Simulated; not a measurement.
# Scatterers in a linear C chain, part 3 of 5

Wanted: T(E), conductance and thermopower of the chain with each of a few defects.

DFT LDA, plane waves, PAW; relaxation of a chain's period (the session's first sound run).

So far, conductance of the junction (G₀): step 4 (the open system, 16 atoms, spin none, defect one atom moved …) 1.99. Also conductance of the lead as this run defines it (G₀): step 3 (the perfect wire) 2.00.

## (6) Relaxation of the scattering region, 16 atoms, spin collinear, defect two C replaced by Ni, 2 periods apart

This step: DFT LDA, plane waves, PAW; relaxation of a junction in a chain, ends held.

System of this step: linear C chain, two C replaced by Ni, 2 periods apart. The cell holds 16 atoms: 14 C and 2 Ni. Its edges and angles: a = 7.500 Å, b = 7.500 Å, c = 22.135 Å, α = 90.0°, β = 90.0°, γ = 90.0°. Regions: held atoms, 8 atoms (8 C); free atoms, 8 atoms (6 C and 2 Ni). Vacuum lies along a and b. The structure's axis is c.

8 atoms at the defect are free to relax, while 8 stay where the perfect chain has them, so that the ends still repeat as a lead.

input.yaml reads:

```yaml
crystal:
  lattice:
    - [7.5, 0.0, 0.0]
    - [0.0, 7.5, 0.0]
    - [0.0, 0.0, 22.1347574274]
  atoms:
    - { symbol: C, position: [0.5, 0.5, 0.0] }
    - { symbol: C, position: [0.5, 0.5, 0.057620796] }
    - { symbol: C, position: [0.5, 0.5, 0.115241592] }
    - { symbol: C, position: [0.5, 0.5, 0.172862388] }
    - { symbol: C, position: [0.5, 0.5, 0.230483183] }
    - { symbol: C, position: [0.5, 0.5, 0.288103979] }
    - { symbol: C, position: [0.5, 0.5, 0.345724775] }
    - { symbol: Ni, position: [0.5, 0.5, 0.422862388], spin: 1.0 }
    - { symbol: C, position: [0.5, 0.5, 0.5] }
    - { symbol: Ni, position: [0.5, 0.5, 0.577137612], spin: 1.0 }
    - { symbol: C, position: [0.5, 0.5, 0.654275225] }
    - { symbol: C, position: [0.5, 0.5, 0.711896021] }
    - { symbol: C, position: [0.5, 0.5, 0.769516817] }
    - { symbol: C, position: [0.5, 0.5, 0.827137612] }
    - { symbol: C, position: [0.5, 0.5, 0.884758408] }
    - { symbol: C, position: [0.5, 0.5, 0.942379204] }
magnetization:
  spin_polarized: true
kpoints:
  mp_grid: { grid: [1, 1, 3] }
scf:
  occupations: { method: fermi_dirac, width: 0.05 }
hamiltonian:
  xc: lda
relax:
  constraints: [{ sites: [0, 1, 2, 3, 12, 13, 14, 15] }]
  f_tol: 0.03
  max_steps: 40
```

On the command line:

```sh
$ dft run input.yaml --threads 4 --pin off --max-ram 8192MiB --backend cpu --events-out ev --progress --plain --runs-dir out
```

Numbers of over 12 decimals in the logs are rounded to 6 here.

Log:

```text
Warning: crystal.symmetry: narrowed to the stabiliser of the relax constraints — unitary ops 16 → 8; lowered at sites 4, 12 (the operations that carried what is held of a site onto what its image site leaves free; the constrained walk keeps no symmetry that its constraints do not admit)
[...]
Crystal: 16 atoms, lattice volume = 1245.080 Å³
Basis set: ecut = 420 eV, 24329 PW (Γ)
Bands: 63, of which v1, the nominal top of the filled ones, is band 46 counted from 1 (45 counted from 0)
Symmetry: 8 space group operations
k-points: 2 of 3 (time reversal used)
[...]
Starting moments: Σ|m| = 2 μB on 2 of 16 sites
[...]
SCF iter   1: F=—  HF=-14935.961759 eV  |F-HF|=—  |Δ(HF+E_count)|=         —  Δρ=3.09e-2 (↑3.09e-2 ↓2.92e-2)  dr2=5.82e1  dr2_m=1.62e-1  M=2.178 μB ∫|m|=2.467 μB  β_m=0.30  ethr=3.10e-3  ⟨swp⟩=7.0  Hψ=1187  notcnv=0  defer=6
[...]
spin=Collinear: LDOS preconditioning applied to the charge; magnetization (m = ρ↑ − ρ↓) channel mixes plain (no charge-response kernel on spin).
SCF iter   2: F=—  HF=-14928.259522 eV  |F-HF|=—  |Δ(HF+E_count)|=    7.70e0  Δρ=1.94e-2 (↑1.94e-2 ↓1.91e-2)  dr2=2.28e1  dr2_m=2.67e-2  M=2.502 μB ∫|m|=2.680 μB  β_m=0.56  ethr=3.10e-3  ⟨swp⟩=2.2  Hψ=475  notcnv=0  defer=38
[...]
spin=Collinear: Resta preconditioning applied to the charge; magnetization (m = ρ↑ − ρ↓) channel mixes plain (no charge-response kernel on spin).
SCF iter   3: F=—  HF=-14927.586506 eV  |F-HF|=—  |Δ(HF+E_count)|=   6.73e-1  Δρ=1.48e-2 (↑1.48e-2 ↓1.27e-2)  dr2=8.29e1  dr2_m=7.24e-2  M=1.990 μB ∫|m|=2.421 μB  β_m=0.37  ethr=3.10e-3  ⟨swp⟩=3.0  Hψ=576  notcnv=0  defer=38  recentre
[...]
SCF iter  21: F=-14922.766764 eV  HF=-14922.766765 eV  |F-HF|=4.41e-7  |Δ(HF+E_count)|=   5.09e-9  Δρ=3.82e-6 (↑1.43e-6 ↓3.82e-6)  dr2=4.82e-7  dr2_m=2.18e-8  M=1.174 μB ∫|m|=1.275 μB  ethr=1.64e-9  ⟨swp⟩=1.8  Hψ=556  notcnv=0
SCF 1 converged in 21 iterations: F = -14922.766764 eV  dr2 = 4.82e-7
[...]
relax step   1: F+E_penalty+E_count = -14922.76676445 eV  Δ(F+E_penalty+E_count) = +0.000e0 eV  max|allowed force component| = 2.561e0 eV/Å  Δτ_max = 0.0000 Å  (21 SCF iters, dr2 threshold 2.25e-5 eV, accepted)
[...]
Starting moments: Σ|m| = 2 μB on 2 of 16 sites; this step starts from the density that it was given
[...]
SCF iter  12: F=-14922.889379 eV  HF=-14922.889390 eV  |F-HF|=1.18e-5  |Δ(HF+E_count)|=   2.32e-6  Δρ=1.78e-5 (↑8.61e-6 ↓1.78e-5)  dr2=1.21e-5  dr2_m=3.71e-7  M=1.124 μB ∫|m|=1.209 μB  ethr=1.59e-9  ⟨swp⟩=1.0  Hψ=698  notcnv=0
SCF 2 converged in 12 iterations: F = -14922.889379 eV  dr2 = 1.21e-5
[...]
relax step   2: F+E_penalty+E_count = -14922.88937871 eV  Δ(F+E_penalty+E_count) = -1.226e-1 eV  max|allowed force component| = 1.842e0 eV/Å  Δτ_max = 0.0228 Å  (12 SCF iters, dr2 threshold 1.00e-4 eV, accepted)
SCF iter   1: F=—  HF=-14922.961257 eV  |F-HF|=—  |Δ(HF+E_count)|=         —  Δρ=5.42e-3 (↑3.22e-3 ↓5.42e-3)  dr2=1.88e-1  dr2_m=8.62e-2  M=0.885 μB ∫|m|=0.958 μB  β_m=0.30  ethr=1.94e-3  ⟨swp⟩=6.2  Hψ=718  notcnv=0  defer=7
[...]
SCF iter  13: F=-14922.993102 eV  HF=-14922.993104 eV  |F-HF|=2.35e-6  |Δ(HF+E_count)|=   4.16e-7  Δρ=9.26e-6 (↑9.26e-6 ↓6.87e-6)  dr2=2.63e-6  dr2_m=1.72e-7  M=0.932 μB ∫|m|=0.995 μB  ethr=1.68e-9  ⟨swp⟩=1.0  Hψ=652  notcnv=0
SCF 3 converged in 13 iterations: F = -14922.993102 eV  dr2 = 2.63e-6
relax step   3: F+E_penalty+E_count = -14922.99310177 eV  Δ(F+E_penalty+E_count) = -1.037e-1 eV  max|allowed force component| = 1.872e-1 eV/Å  Δτ_max = 0.0507 Å  (13 SCF iters, dr2 threshold 1.00e-4 eV, accepted)
[...]
relax step   4: F+E_penalty+E_count = -14922.99402038 eV  Δ(F+E_penalty+E_count) = -9.186e-4 eV  max|allowed force component| = 2.332e-2 eV/Å  Δτ_max = 0.0065 Å  (13 SCF iters, dr2 threshold 2.19e-6 eV, accepted)
[...]
SCF iter   5: F=-14922.994020 eV  HF=-14922.994020 eV  |F-HF|=3.94e-9  |Δ(HF+E_count)|=  3.67e-10  Δρ=3.31e-7 (↑2.10e-7 ↓3.31e-7)  dr2=4.27e-9  dr2_m=2.06e-10  M=0.939 μB ∫|m|=1.001 μB  ethr=2.78e-12  ⟨swp⟩=1.0  Hψ=522  notcnv=0
SCF 5 converged in 5 iterations: F = -14922.994020 eV  dr2 = 4.27e-9
relax step   5: F+E_penalty+E_count = -14922.99402042 eV  Δ(F+E_penalty+E_count) = -4.187e-8 eV  max|allowed force component| = 2.323e-2 eV/Å  Δτ_max = 0.0000 Å  (5 SCF iters, accepted)
SCF converged after 5 iterations
Magnetization: 0.9391 μB (46.4696 up, 45.5304 down)
Absolute magnetization: 1.0018 μB (∫|ρ↑−ρ↓|, with the PAW one-centre terms)
[...]
Per-site moments (μB) at R_I (Å): [(0.00339777, 0.526112), (-0.0018811, 0.526112), (0.00345339, 0.526112), (-0.00177249, 0.517471), (0.00332504, 0.517471), (-0.002095, 0.517023), (0.00485389, 0.517023), (0.126833, 0.677363), (0.098382, 0.677363), (0.125504, 0.677588), (0.00520157, 0.517622), (-0.00211302, 0.517622), (0.00372549, 0.526112), (-0.00192684, 0.526112), (0.00347384, 0.526112), (-0.00190502, 0.526112)]
Free energy (F): -14922.994020 eV
[...]
Internal energy: -14922.925348 eV  (E = F + TS)
E sigma→0 (E₀):  -14922.959684 eV
Entropy (-TS):   -0.068672 eV (-4.292 meV/atom)
Fermi energy:    -4.012038 eV
[...]
--- Forces (eV/Å), atoms counted from 1 ---
  atom   1  C      0.00000000     0.00000000    -0.10320041
  atom   2  C      0.00000000     0.00000000     0.52578577
  atom   3  C     -0.00000000     0.00000000    -1.06074637
  atom   4  C     -0.00000000     0.00000000     0.08515189
  atom   5  C      0.00000000     0.00000000     0.02253900
  atom   6  C     -0.00000000     0.00000000     0.01109566
  atom   7  C     -0.00000000     0.00000000     0.01358158
  atom   8  Ni     0.00000000     0.00000000     0.01253691
  atom   9  C      0.00000000     0.00000000    -0.01749214
  atom  10  Ni    -0.00000000     0.00000000     0.00474341
  atom  11  C      0.00000000     0.00000000    -0.02323014
  atom  12  C      0.00000000     0.00000000     0.01537380
  atom  13  C     -0.00000000     0.00000000     1.40858178
  atom  14  C      0.00000000     0.00000000    -1.33063997
  atom  15  C      0.00000000     0.00000000     0.73164331
  atom  16  C      0.00000000     0.00000000    -0.29567196
  max |Σ_I F_I| component: 5.21e-5 eV/Å
--- Relaxed structure (5 steps of the walk, 5 accepted, 0 SCFs on fresh bases) ---
  F+E_penalty+E_count = -14922.99402042 eV   max|allowed force component| = 2.323e-2 eV/Å
  atoms:
    - { symbol: C, position: [0.5, 0.5, 0.0] }
    - { symbol: C, position: [0.5, 0.5, 0.057621] }
    - { symbol: C, position: [0.5, 0.5, 0.115242] }
    - { symbol: C, position: [0.5, 0.5, 0.172862] }
    - { symbol: C, position: [0.5, 0.5, 0.229537] }
    - { symbol: C, position: [0.5, 0.5, 0.287858] }
    - { symbol: C, position: [0.5, 0.5, 0.344484] }
    - { symbol: Ni, position: [0.5, 0.5, 0.425395] }
    - { symbol: C, position: [0.5, 0.5, 0.499581] }
    - { symbol: Ni, position: [0.5, 0.5, 0.573792] }
    - { symbol: C, position: [0.5, 0.5, 0.654611] }
    - { symbol: C, position: [0.5, 0.5, 0.711302] }
    - { symbol: C, position: [0.5, 0.5, 0.769517] }
    - { symbol: C, position: [0.5, 0.5, 0.827138] }
    - { symbol: C, position: [0.5, 0.5, 0.884758408] }
    - { symbol: C, position: [0.5, 0.5, 0.942379] }
```

Run time: 60 s. Hardware: 4 threads of Intel Xeon Platinum 8488C (Sapphire Rapids), shared host; peak memory 1.6 GiB.

The steps of the relaxation:

| step | energy less that of the first step (eV) | largest force component (eV/Å) |
| --- | --- | --- |
| 1 | 0.0000 | 2.5611 |
| 2 | -0.1226 | 1.8416 |
| 3 | -0.2263 | 0.1872 |
| 4 | -0.2273 | 0.0233 |
| 5 | -0.2273 | 0.0232 |

The atoms that moved most (Å):

| atom | dx | dy | dz | length |
| --- | --- | --- | --- | --- |
| Ni10 | 0.000 | 0.000 | -0.074 | 0.074 |
| Ni8 | 0.000 | 0.000 | 0.056 | 0.056 |
| C7 | 0.000 | 0.000 | -0.027 | 0.027 |
| C5 | 0.000 | 0.000 | -0.021 | 0.021 |
| C12 | 0.000 | 0.000 | -0.013 | 0.013 |
| C9 | 0.000 | 0.000 | -0.009 | 0.009 |
| C11 | 0.000 | 0.000 | 0.007 | 0.007 |
| C6 | 0.000 | 0.000 | -0.005 | 0.005 |

Numbers from this step:

```
energy at zero smearing : -14922.9597 eV
total moment            : 0.9391 μB
absolute moment         : 1.002 μB
```

Site moment by atom:

| atom | site moment (μB) |
| --- | --- |
| C1 | 0.003 |
| C2 | -0.002 |
| C3 | 0.003 |
| C4 | -0.002 |
| C5 | 0.003 |
| C6 | -0.002 |
| C7 | 0.005 |
| Ni8 | 0.127 |
| C9 | 0.098 |
| Ni10 | 0.126 |
| C11 | 0.005 |
| C12 | -0.002 |
| C13 | 0.004 |
| C14 | -0.002 |
| C15 | 0.003 |
| C16 | -0.002 |

The largest force component on a free atom ends at 0.023 eV/Å, under the limit of 0.03. The first Ni ends nearest to C at 1.64 Å and C at 1.79 Å; its sphere holds +0.13 μB.

## (7) Transmission between the leads, 16 atoms, spin collinear, defect two C replaced by Ni, 2 periods apart

This step: DFT LDA, plane waves, PAW; transmission of a junction in a chain.

The transmission is computed for this geometry, now with spin, unlike the transmission run before, since moments are present or seeded here.

input.yaml reads:

```yaml
crystal:
  lattice:
    - [7.5, 0.0, 0.0]
    - [0.0, 7.5, 0.0]
    - [0.0, 0.0, 22.1347574274]
  atoms:
    - { symbol: C, position: [0.5, 0.5, 0.0] }
    - { symbol: C, position: [0.5, 0.5, 0.057620796] }
    - { symbol: C, position: [0.5, 0.5, 0.115241592] }
    - { symbol: C, position: [0.5, 0.5, 0.172862388] }
    - { symbol: C, position: [0.5, 0.5, 0.2295368817] }
    - { symbol: C, position: [0.5, 0.5, 0.2878582315] }
    - { symbol: C, position: [0.5, 0.5, 0.3444836221] }
    - { symbol: Ni, position: [0.5, 0.5, 0.4253950571], spin: 0.13 }
    - { symbol: C, position: [0.5, 0.5, 0.4995811868], spin: 0.1 }
    - { symbol: Ni, position: [0.5, 0.5, 0.5737919862], spin: 0.13 }
    - { symbol: C, position: [0.5, 0.5, 0.6546111996] }
    - { symbol: C, position: [0.5, 0.5, 0.7113021746] }
    - { symbol: C, position: [0.5, 0.5, 0.769516817] }
    - { symbol: C, position: [0.5, 0.5, 0.827137612] }
    - { symbol: C, position: [0.5, 0.5, 0.884758408] }
    - { symbol: C, position: [0.5, 0.5, 0.942379204] }
magnetization:
  spin_polarized: true
kpoints:
  mp_grid: { grid: [1, 1, 6] }
scf:
  occupations: { method: fermi_dirac, width: 0.05 }
hamiltonian:
  xc: lda
output:
  transmission:
    e_range: [-2, 2]
    de: 0.035
    kmesh: [1, 1]
    reduced_basis: true
    leads: [[15, 0]]
  dos: { projected: true, e_range: [-4, 3] }
  write_potential: true
  write_density: true
  volumetric_format: npy
```

Log:

```text
[...]
Crystal: 16 atoms, lattice volume = 1245.080 Å³
Basis set: ecut = 420 eV, 24329 PW (Γ)
Bands: 63, of which v1, the nominal top of the filled ones, is band 46 counted from 1 (45 counted from 0)
Symmetry: 8 space group operations
[...]
k-points: 4 of 6 (time reversal used)
[...]
Starting moments: Σ|m| = 0.36 μB on 3 of 16 sites
[...]
SCF iter   1: F=—  HF=-14934.678046 eV  |F-HF|=—  |Δ(HF+E_count)|=         —  Δρ=3.84e-2 (↑2.90e-2 ↓3.84e-2)  dr2=7.28e1  dr2_m=3.35e0  M=1.943 μB ∫|m|=2.308 μB  β_m=0.30  ethr=3.10e-3  ⟨swp⟩=7.0  Hψ=2394  notcnv=0  defer=17
[...]
SCF iter  21: F=-14922.977289 eV  HF=-14922.977289 eV  |F-HF|=1.59e-9  |Δ(HF+E_count)|=  9.68e-10  Δρ=2.29e-7 (↑2.02e-7 ↓2.29e-7)  dr2=2.28e-9  dr2_m=7.12e-11  M=1.332 μB ∫|m|=1.499 μB  ethr=7.27e-12  ⟨swp⟩=1.9  Hψ=1366  notcnv=0
SCF 1 converged in 21 iterations: F = -14922.977289 eV  dr2 = 2.28e-9
[...]
transmission: 56 of 336 steps passed
transmission: 84 of 336 steps passed
[...]
transmission: 336 of 336 steps passed
[...]
SCF converged after 21 iterations
Magnetization: 1.3322 μB (46.6661 up, 45.3339 down)
Absolute magnetization: 1.4999 μB (∫|ρ↑−ρ↓|, with the PAW one-centre terms)
[...]
Per-site moments (μB) at R_I (Å): [(0.021312, 0.526112), (-0.00669255, 0.526112), (0.021453, 0.526112), (-0.00581926, 0.517471), (0.019936, 0.517471), (-0.00517482, 0.517023), (0.020075, 0.517023), (0.125344, 0.677363), (0.116548, 0.677363), (0.122714, 0.677588), (0.021808, 0.517622), (-0.00542881, 0.517622), (0.022192, 0.526112), (-0.00642805, 0.526112), (0.021480, 0.526112), (-0.00678586, 0.526112)]
Free energy (F): -14922.977289 eV
[...]
Internal energy: -14922.891528 eV  (E = F + TS)
E sigma→0 (E₀):  -14922.934408 eV
Entropy (-TS):   -0.085761 eV (-5.360 meV/atom)
Fermi energy:    -4.013703 eV
[...]
--- Band table (eV; the first three rows and the last of 8) ---
  k-point 0 ↑: bands = [... 42 lower, -4.5149, -4.4774, -4.4761, -4.1575, -4.1575, -4.0941, -2.5359, -2.5359, ... 13 higher]
  k-point 1 ↑: bands = [... 42 lower, -4.5149, -4.4774, -4.4761, -4.0941, -4.0602, -4.0602, -2.7099, -2.7099, ... 13 higher]
  k-point 2 ↑: bands = [... 42 lower, -4.5149, -4.4774, -4.4761, -4.0941, -3.8726, -3.8726, -2.9544, -2.9544, ... 13 higher]
  k-point 3 ↓: bands = [... 42 lower, -4.3709, -4.3345, -4.3332, -3.7122, -3.6602, -3.6602, -2.9542, -2.9542, ... 13 higher]
--- Transmission ---
  basis      : 497 plane waves across, 28 finite elements along
  points     : 1, standing for a mesh of 1 x 1
[...]
filled         : 117.1 meV over the level at which it is neutral
    channels       : 2.000000e0 up, 2.000000e0 down
[...]
junction   : crystal 0 to crystal 0, -0.11 to 20.75 Å
    transmission   : 4.304093e-1 up, 3.724253e-1 down
    error estimate : 7.798530e-5 up, 6.337588e-5 down from the reduction of the transverse basis, at the most 3.062408e-4 at -1.825000 eV
    conductance    : 5.5406e13 S/m² at 300 K (5.5413e13 on every other energy)
[...]
resistance     : 1.4395e-2 Ω µm² beyond half of each lead's own
```

Elapsed: 61 s, on 4 threads; peak memory 2.2 GiB; 3.6 min of CPU time.

This step gave:

| Property | Result |
| --- | --- |
| energy at zero smearing | -14922.9344 eV |
| total moment | 1.332 μB |
| absolute moment | 1.500 μB |
| transmission at the energy nearest the Fermi level, spin up | 0.4304 |
| transmission at the energy nearest the Fermi level, spin down | 0.3724 |
| channels at the energy nearest the Fermi level, spin up | 2 |
| channels at the energy nearest the Fermi level, spin down | 2 |
| step of the lead's Hamiltonian | 49 meV |
| conductance of the junction | 0.4022 G₀ |

Table of transmission by energy, zero at the Fermi level:

| energy (eV) | spin up | spin down |
| --- | --- | --- |
| -2.000 | 1.65 | 1.23 |
| -1.895 | 1.91 | 1.48 |
| -1.790 | 2.00 | 1.75 |
| -1.685 | 1.89 | 1.96 |
| -1.615 | 1.74 | 2.00 |
| -1.510 | 1.49 | 1.89 |
| -1.405 | 1.26 | 1.65 |
| -1.300 | 1.07 | 1.37 |
| -1.195 | 0.922 | 1.12 |
| -1.090 | 0.809 | 0.919 |
| -0.985 | 0.720 | 0.768 |
| -0.915 | 0.672 | 0.689 |
| -0.810 | 0.612 | 0.597 |
| -0.705 | 0.563 | 0.527 |
| -0.600 | 0.524 | 0.475 |
| -0.495 | 0.492 | 0.437 |
| -0.390 | 0.467 | 0.409 |
| -0.285 | 0.449 | 0.390 |
| -0.215 | 0.440 | 0.381 |
| -0.110 | 0.432 | 0.373 |
| -0.005 | 0.430 | 0.372 |
| 0.100 | 0.437 | 0.378 |
| 0.205 | 0.451 | 0.390 |
| 0.310 | 0.477 | 0.411 |
| 0.415 | 0.515 | 0.440 |
| 0.485 | 0.550 | 0.466 |
| 0.590 | 0.620 | 0.516 |
| 0.695 | 0.718 | 0.584 |
| 0.800 | 0.854 | 0.676 |
| 0.905 | 1.04 | 0.798 |
| 1.010 | 1.29 | 0.961 |
| 1.115 | 1.58 | 1.17 |
| 1.185 | 1.77 | 1.34 |
| 1.290 | 1.97 | 1.62 |
| 1.325 | 1.99 | 1.71 |
| 1.395 | 1.96 | 1.87 |
| 1.500 | 1.74 | 2.00 |
| 1.535 | 1.64 | 2.00 |
| 1.605 | 1.43 | 1.93 |
| 1.710 | 1.14 | 1.71 |
| 1.815 | 0.904 | 1.42 |
| 1.885 | 0.782 | 1.24 |

The open channels of the lead by energy, zero at the Fermi level:

| energy (eV) | spin up | spin down |
| --- | --- | --- |
| -2.000 | 2 | 2 |
| -1.790 | 2 | 2 |
| -1.615 | 2 | 2 |
| -1.405 | 2 | 2 |
| -1.195 | 2 | 2 |
| -0.985 | 2 | 2 |
| -0.810 | 2 | 2 |
| -0.600 | 2 | 2 |
| -0.390 | 2 | 2 |
| -0.215 | 2 | 2 |
| -0.005 | 2 | 2 |
| 0.205 | 2 | 2 |
| 0.415 | 2 | 2 |
| 0.590 | 2 | 2 |
| 0.800 | 2 | 2 |
| 1.010 | 2 | 2 |
| 1.185 | 2 | 2 |
| 1.395 | 2 | 2 |
| 1.605 | 2 | 2 |
| 1.815 | 2 | 2 |

Projected DOS an atom over height of the atomic layer and energy from the Fermi level. Layers: C C C C C C C Ni C Ni C C C C C C (hydrogen named only where alone); broadened by a Gaussian of 0.15 eV, since few k-points sample the long cell.

Values in states/eV, 22 rows by 16 columns, each cell a mean:
```
0.14 0.20 0.15 0.18 0.15 0.20 0.19 0.48 1.94 0.48 0.18 0.20 0.15 0.20 0.14 0.20
0.08 0.28 0.11 0.23 0.15 0.20 0.24 0.43 1.94 0.43 0.23 0.20 0.15 0.25 0.10 0.29
0.02 0.12 0.03 0.10 0.05 0.08 0.10 0.16 0.76 0.16 0.09 0.08 0.05 0.11 0.03 0.12
0.05 0.01 0.05 0.01 0.05 0.01 0.06 0.17 0.22 0.17 0.06 0.01 0.05 0.01 0.05 0.01
0.43 0.01 0.42 0.02 0.39 0.05 0.44 0.89 0.95 0.88 0.48 0.04 0.42 0.02 0.42 0.01
0.83 0.03 0.83 0.04 0.78 0.07 0.88 1.08 1.34 1.07 0.95 0.07 0.83 0.04 0.83 0.03
0.47 0.01 0.48 0.02 0.45 0.03 0.52 3.33 1.24 3.29 0.56 0.02 0.48 0.02 0.47 0.01
0.06 0.00 0.06 0.01 0.06 0.01 0.07 8.83 0.24 8.84 0.08 0.01 0.07 0.01 0.06 0.01
0.01 0.12 0.01 0.10 0.03 0.09 0.12 5.01 0.03 5.04 0.12 0.09 0.03 0.10 0.01 0.12
0.03 0.52 0.08 0.45 0.18 0.38 0.56 2.34 0.15 2.35 0.54 0.37 0.17 0.46 0.07 0.53
0.05 0.61 0.11 0.50 0.26 0.39 0.74 1.99 0.29 1.99 0.73 0.37 0.26 0.52 0.10 0.62
0.09 0.26 0.11 0.22 0.16 0.19 0.34 1.22 0.16 1.22 0.34 0.18 0.16 0.23 0.10 0.26
0.20 0.18 0.21 0.17 0.20 0.21 0.22 1.67 0.09 1.66 0.22 0.20 0.21 0.18 0.20 0.19
0.15 0.25 0.19 0.18 0.25 0.15 0.40 1.73 0.22 1.71 0.41 0.15 0.26 0.19 0.18 0.25
0.19 0.12 0.14 0.18 0.11 0.20 0.84 1.04 0.93 1.05 0.82 0.19 0.11 0.19 0.14 0.12
0.64 0.13 0.35 0.53 0.06 0.63 1.36 1.02 1.42 1.08 1.30 0.57 0.07 0.54 0.35 0.13
0.62 0.14 0.33 0.53 0.07 0.56 0.92 1.00 0.85 1.04 0.87 0.50 0.08 0.54 0.32 0.15
0.25 0.15 0.18 0.23 0.13 0.23 0.31 1.73 1.37 1.69 0.28 0.22 0.14 0.23 0.18 0.14
0.16 0.17 0.18 0.16 0.15 0.20 0.24 1.90 1.55 1.84 0.23 0.20 0.16 0.16 0.19 0.17
0.04 0.51 0.68 0.09 0.29 0.80 0.55 0.73 0.47 0.72 0.56 0.81 0.28 0.11 0.70 0.48
0.00 0.62 0.82 0.07 0.33 0.98 0.64 0.42 0.18 0.44 0.66 0.99 0.31 0.10 0.85 0.58
0.00 0.10 0.14 0.01 0.05 0.16 0.11 0.08 0.03 0.08 0.11 0.16 0.05 0.02 0.14 0.10
```
Columns: height of the atomic layer (Å) from 0 to 20.9 (not evenly spaced); rows upwards: energy from the Fermi level (eV) from -3.98 to 1.47.

The conductance is 0.402 G₀, with 2 spin-up and 2 spin-down channels open in the lead. The lead's Hamiltonian steps by 49.0 meV, which the program calls too much for a lead.

(Continued in part 4 of 5.)

[Logs are printed without paths, hosts, clocks, repeated set-up lines and the standing remarks that a program may print on its own settings, such as how far it seeks lower states.]

[Hosts, paths, dates, database ids (printed as entryN), source tags and the programs' standing remarks are cut or masked in the printed files.]
